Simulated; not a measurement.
# Screened interactions in TiS2 (1T sheet), part 2 of 2

Aim: U, U′ and J for the Ti t2g shell of TiS2 (1T sheet).

Non-magnetic PBE, then constrained RPA, plane waves, PAW.

So far. Step 2 (PBE bands and orbital weights): The gap is indirect, with the least direct gap 0.36 eV higher. Step 3 (Constrained RPA: Ti t2g + anion p, bands v6 to c3 …): On the Ti t2g shell, screening brings the on-site interaction from 16.2 eV down to U = 5.43 eV.

### Step 4. Constrained RPA: Ti d + anion p, bands v6 to c5, 6×6×1 mesh, medium accuracy

Level of this step: constrained RPA on PBE, plane waves, PAW.

Contents of input.yaml:

```yaml
crystal:
  lattice:
    - [0.0, 2.41619581, 2.41619581]
    - [2.41619581, -2.41619581, 0.0]
    - [16.96351674, 16.96351674, -16.96351674]
  atoms:
    - { symbol: Ti, position: [0.0, 0.0, 0.3197713847] }
    - { symbol: S, position: [0.3333333333, 0.6666666667, 0.3680292444] }
    - { symbol: S, position: [0.6666666667, 0.3333333333, 0.2715135249] }
  periodic: [true, true, false]
kpoints:
  mp_grid: { grid: [12, 12, 1] }
hamiltonian:
  xc: pbe
scf:
  occupations: { method: gaussian, width: 0.08 }
  n_extra_bands: 19
  max_iter: 150
  lower_state_search: "off"
output:
  crpa:
    kmesh: [6, 6, 1]
    target_bands: [v6, c5]
    projections: [{ species: Ti, l: d, shell: 3 }, { species: S, l: p, shell: 3 }]
  local_orbitals:
    kmesh: [12, 12, 1]
    orbitals: [{ species: Ti, l: d, shell: 3 }, { species: S, l: p, shell: 3 }]
    window: { bands: [v6, c5] }
    seedname: lo
```

The run is started by

```
> dft run input.yaml --threads 8 --pin off --max-ram 14745MiB --backend cpu --events-out ev --progress --plain --runs-dir out
```

Numbers of over 12 decimals in the logs are rounded to 6 here.

Log:

```text
[...]
Crystal: 3 atoms, lattice volume = 297.099 Å³
Basis set: ecut = 420 eV, 5811 PW (Γ)
Bands: 31, of which v1, the nominal top of the filled ones, is band 12 counted from 1 (11 counted from 0)
Symmetry: 12 space group operations
[...]
k-points: 19 of 144
[...]
SCF iter   1: F=—  HF=-4307.693261 eV  |F-HF|=—  |Δ(HF+E_count)|=         —  Δρ=1.58e-3  dr2=1.61e-2  ethr=1.77e-3  ⟨swp⟩=10.3  Hψ=4626  notcnv=0  defer=136
[...]
SCF iter   6: F=-4307.692666 eV  HF=-4307.692665 eV  |F-HF|=8.32e-8  |Δ(HF+E_count)|=   6.43e-7  Δρ=4.24e-6  dr2=2.61e-8  ethr=4.17e-10  ⟨swp⟩=18.1  Hψ=5734  notcnv=0
SCF 1 converged in 6 iterations: F = -4307.692666 eV  dr2 = 2.61e-8
[...]
cRPA screening: q 1/36
cRPA screening: q 2/36
cRPA screening: q 6/36 (q-point 3)
cRPA screening: q 10/36 (q-point 4)
cRPA screening: q 12/36 (q-point 8)
cRPA screening: q 14/36 (q-point 9)
cRPA screening: q 18/36 (q-point 10)
cRPA screening: q 22/36 (q-point 11)
cRPA screening: q 26/36 (q-point 12)
cRPA screening: q 28/36 (q-point 15)
cRPA screening: q 30/36 (q-point 16)
cRPA screening: q 34/36 (q-point 17)
cRPA screening: q 36/36 (q-point 22)
SCF converged after 6 iterations
Free energy (F): -4307.692666 eV
[...]
Internal energy: -4307.691033 eV  (E = F + TS)
E sigma→0 (E₀):  -4307.691849 eV
Entropy (-TS):   -0.001633 eV (-0.544 meV/atom)
Fermi energy:    -5.773668 eV
[...]
--- Band table (eV; the first three rows and the last of 19) ---
  k-point 0: bands = [... 8 lower, -8.5703, -7.1901, -5.7901, -5.7901, -5.3580, -5.3580, -4.7057, -2.1888, ... 15 higher]
  k-point 1: bands = [... 8 lower, -8.5414, -6.9874, -6.4826, -6.1840, -5.1867, -4.9795, -4.5502, -2.4828, ... 15 higher]
  k-point 2: bands = [... 8 lower, -8.4732, -7.5914, -6.7408, -6.6636, -5.2431, -4.5633, -4.2812, -2.9043, ... 15 higher]
  k-point 18: bands = [... 8 lower, -9.8089, -8.4206, -8.1821, -8.1821, -4.6907, -4.1991, -4.1991, -2.5973, ... 15 higher]
  the weakly bound empty levels are not read free of the cell's end (no_gap_told)
[...]
χ-basis size per q: N_G = 1055..1105
[...]
Site 0, 3D, 5 of 5 d orbitals (Wannier functions 1, 2, 3, 4, 5; wannier90's mr 1, 2, 3, 4, 5):
      screened: U = 9.8721 eV, U' = 8.8981 eV, J = 0.4721 eV
      screened, to within: U = 3.7e-2 eV, U' = 3.7e-2 eV, J = 6.4e-4 eV
      bare: V = 17.0358 eV, V' = 15.8373 eV, J = 0.5819 eV
    Site 1, 3P, 3 of 3 p orbitals (Wannier functions 6, 7, 8; wannier90's mr 1, 2, 3):
      screened: U = 7.2423 eV, U' = 6.3114 eV, J = 0.4670 eV
      screened, to within: U = 1.7e-2 eV, U' = 1.7e-2 eV, J = 7.7e-4 eV
      bare: V = 12.4444 eV, V' = 11.0737 eV, J = 0.6845 eV
    Site 2, 3P, 3 of 3 p orbitals (Wannier functions 9, 10, 11; wannier90's mr 1, 2, 3):
      screened: U = 7.2423 eV, U' = 6.3114 eV, J = 0.4670 eV
      screened, to within: U = 1.7e-2 eV, U' = 1.7e-2 eV, J = 7.7e-4 eV
      bare: V = 12.4444 eV, V' = 11.0737 eV, J = 0.6845 eV
[...]
```

Run time: 2.1 min. Hardware: 8 threads of Arm Neoverse V2, shared host; peak memory 2.9 GiB; 16 min of CPU time.

This step gave:

```
U                                                 : 9.872 eV
U prime (inter-orbital)                           : 8.898 eV
J                                                 : 0.4721 eV
bare V                                            : 17.04 eV
bare J                                            : 0.5819 eV
stated bound on U                                 : 0.03638 eV
U over bare V                                     : 0.5795
electrons in the window                           : 12
head of the constrained inverse dielectric matrix : 0.8541
least eigenvalue of the projection's overlap      : 0.7351
target functions                                  : 11
bands in the sums                                 : 34
r.m.s. miss of the model bands                    : 2.14e-4 eV
width of the target bands                         : 9.158 eV
weight of the projected orbitals in the window    : 0.9498
```

On the Ti d shell, screening brings the on-site interaction from 17.0 eV down to U = 9.87 eV.

Kanamori averages over each shell's functions. Crpa shells, by row:

```tsv
site	element	shell	orbitals	U (eV)	U' (eV)	J (eV)	bare V (eV)	bare V' (eV)	bare J (eV)	bound on U (eV)
1	Ti	3D	5	9.872	8.898	0.4721	17.04	15.84	0.5819	0.03638
2	S	3P	3	7.242	6.311	0.467	12.44	11.07	0.6845	0.01688
3	S	3P	3	7.242	6.311	0.467	12.44	11.07	0.6845	0.01688
```

Density-density elements U_iijj, eV. U matrix, by row:

```tsv
orbital	Ti1 dz2	Ti1 dxz	Ti1 dyz	Ti1 dx2-y2	Ti1 dxy	S2 pz	S2 px	S2 py	S3 pz	S3 px	S3 py
Ti1 dz2	10.18	9.13	9.13	8.963	8.744	3.467	3.843	3.457	4.11	3.639	3.639
Ti1 dxz	9.13	9.67	8.67	8.872	8.67	3.59	3.995	3.55	3.995	3.59	3.55
Ti1 dyz	9.13	8.67	9.67	8.872	8.67	3.406	3.75	3.406	3.995	3.55	3.59
Ti1 dx2-y2	8.963	8.872	8.872	10.18	9.259	3.575	4.021	3.585	3.754	3.402	3.402
Ti1 dxy	8.744	8.67	8.67	9.259	9.67	3.55	3.995	3.59	3.75	3.406	3.406
S2 pz	3.467	3.59	3.406	3.575	3.55	7.242	6.311	6.311	2.924	2.95	2.843
S2 px	3.843	3.995	3.75	4.021	3.995	6.311	7.242	6.311	2.95	2.924	2.843
S2 py	3.457	3.55	3.406	3.585	3.59	6.311	6.311	7.242	2.843	2.843	2.769
S3 pz	4.11	3.995	3.995	3.754	3.75	2.924	2.95	2.843	7.242	6.311	6.311
S3 px	3.639	3.59	3.55	3.402	3.406	2.95	2.924	2.843	6.311	7.242	6.311
S3 py	3.639	3.55	3.59	3.402	3.406	2.843	2.843	2.769	6.311	6.311	7.242
```

Exchange elements U_ijji, eV. J matrix, by row:

```tsv
orbital	Ti1 dz2	Ti1 dxz	Ti1 dyz	Ti1 dx2-y2	Ti1 dxy	S2 pz	S2 px	S2 py	S3 pz	S3 px	S3 py
Ti1 dz2	-	0.382	0.382	0.607	0.562	0.011	0.042	0.013	0.128	0.038	0.038
Ti1 dxz	0.382	-	0.488	0.502	0.488	0.047	0.08	0.008	0.08	0.047	0.008
Ti1 dyz	0.382	0.488	-	0.502	0.488	0.005	0.016	0.005	0.08	0.008	0.047
Ti1 dx2-y2	0.607	0.502	0.502	-	0.321	0.031	0.099	0.029	0.013	0.003	0.003
Ti1 dxy	0.562	0.488	0.488	0.321	-	0.008	0.08	0.047	0.016	0.005	0.005
S2 pz	0.011	0.047	0.005	0.031	0.008	-	0.467	0.467	0.009	0.011	0.006
S2 px	0.042	0.08	0.016	0.099	0.08	0.467	-	0.467	0.011	0.009	0.006
S2 py	0.013	0.008	0.005	0.029	0.047	0.467	0.467	-	0.006	0.006	0.001
S3 pz	0.128	0.08	0.08	0.013	0.016	0.009	0.011	0.006	-	0.467	0.467
S3 px	0.038	0.047	0.008	0.003	0.005	0.011	0.009	0.006	0.467	-	0.467
S3 py	0.038	0.008	0.047	0.003	0.005	0.006	0.006	0.001	0.467	0.467	-
```

Projected local orbitals of the target window. The electronic bands at the labelled points (eV, zero at the Fermi level; v1 is the highest filled band, c1 the lowest empty one):

```tsv
point	v4	v3	v2	v1	c1	c2	c3	c4
Γ	-2.80	-1.42	-0.02	-0.02	0.42	0.42	1.07	3.58
halfway	-2.90	-2.65	-1.23	-1.05	0.36	1.43	1.68	2.87
M	-2.84	-2.74	-1.93	-1.42	0.05	1.44	1.82	3.56
halfway	-2.95	-2.81	-2.36	-2.03	0.71	1.51	1.69	3.05
K	-4.04	-2.65	-2.41	-2.41	1.08	1.57	1.57	3.18
halfway	-3.23	-2.52	-2.04	-1.09	0.76	1.26	1.77	2.80
Γ	-2.80	-1.42	-0.02	-0.02	0.42	0.42	1.07	3.58
```

The same for Kohn-Sham, solved directly:

```tsv
point	v4	v3	v2	v1	c1	c2	c3	c4
Γ	-2.80	-1.42	-0.02	-0.02	0.42	0.42	1.07	3.58
M	-2.84	-2.74	-1.93	-1.42	0.05	1.44	1.82	3.56
K	-4.04	-2.65	-2.41	-2.41	1.08	1.57	1.57	3.18
Γ	-2.80	-1.42	-0.02	-0.02	0.42	0.42	1.07	3.58
```

Onsite levels, by row:

```tsv
orbital	level less Fermi level (eV)
Ti1 dz2	1.063
Ti1 dxz	0.4067
Ti1 dyz	0.4067
Ti1 dx2-y2	1.063
Ti1 dxy	0.4067
S2 pz	-1.717
S2 px	-1.717
S2 py	-1.717
S3 pz	-1.717
S3 px	-1.717
S3 py	-1.717
```

Largest distinct elements between sites. Hoppings, by row:

```tsv
from	to	cell	distance (Å)	t (eV)
S2 pz	Ti1 dz2	1 1 0	2.429	-1.65
Ti1 dx2-y2	S2 py	0 -1 0	2.429	-1.429
Ti1 dyz	S2 py	-1 -1 0	2.429	0.8768
Ti1 dz2	S3 py	-1 0 0	2.429	0.8251
S2 pz	S2 px	1 1 0	3.417	0.5014
S2 px	S3 pz	0 0 0	3.455	-0.4469
Ti1 dxy	Ti1 dxy	0 -1 0	3.417	-0.4078
S3 py	S3 px	0 1 0	3.417	-0.3178
S3 px	S2 px	0 0 0	3.455	0.2889
S3 px	S3 px	0 1 0	3.417	0.2835
Ti1 dx2-y2	Ti1 dx2-y2	0 1 0	3.417	-0.2823
Ti1 dz2	Ti1 dz2	1 1 0	3.417	-0.2007
```

### Step 5. The windows together

Times are wall times on 8 threads of Arm Neoverse V2, shared host, good to a factor of about two.

```tsv
target	bands	functions	width (eV)	bare V (eV)	U (eV)	U′ (eV)	J (eV)	U/V	time
Ti t2g + anion p	v6–c3	9	7.03	16.16	5.43	4.49	0.46	0.34	93 s
Ti d + anion p	v6–c5	11	9.16	17.04	9.87	8.90	0.47	0.58	2.1 min
```

### Step 6. What came out

```
Ti t2g + anion p : U 5.43 eV, U′ 4.49 eV, J 0.46 eV, bare V 16.2 eV
Ti d + anion p   : U 9.87 eV, U′ 8.90 eV, J 0.47 eV, bare V 17.0 eV
method           : constrained RPA on non-magnetic PBE, 6×6×1 mesh, static; search for lower states off
```

In words: For Ti t2g + anion p, screening cuts the on-site interaction from 16.16 eV to 5.43 eV (34 %), while J goes only from 0.58 eV to 0.46 eV: the monopole is screened far more than the multipoles. U − 2J differs from U′ by +0.01 eV, so the Kanamori relation holds well. With the window Ti d + anion p U becomes 9.87 eV and the bare V 17.04 eV, so U/V goes from 0.34 to 0.58. The parent state is non-magnetic and the interaction static (zero frequency); U depends on the window and the orbitals, so it belongs to this model alone. A window that holds the anion p bands defines a model with explicit ligands; its U belongs to that model and is not the U of DFT+U.

[Paths, hosts, dates, memory and timing lines, banners, echoed tables and standing remarks are left out of the program output.]

[Logs are printed without paths, hosts, clocks, repeated set-up lines and the standing remarks that a program may print on its own settings, such as how far it seeks lower states.]

[Runs of the session that timed out or met a known fault of the program may be left out.]

[Hosts, paths, dates, database ids (printed as entryN), source tags and the programs' standing remarks are cut or masked in the printed files.]
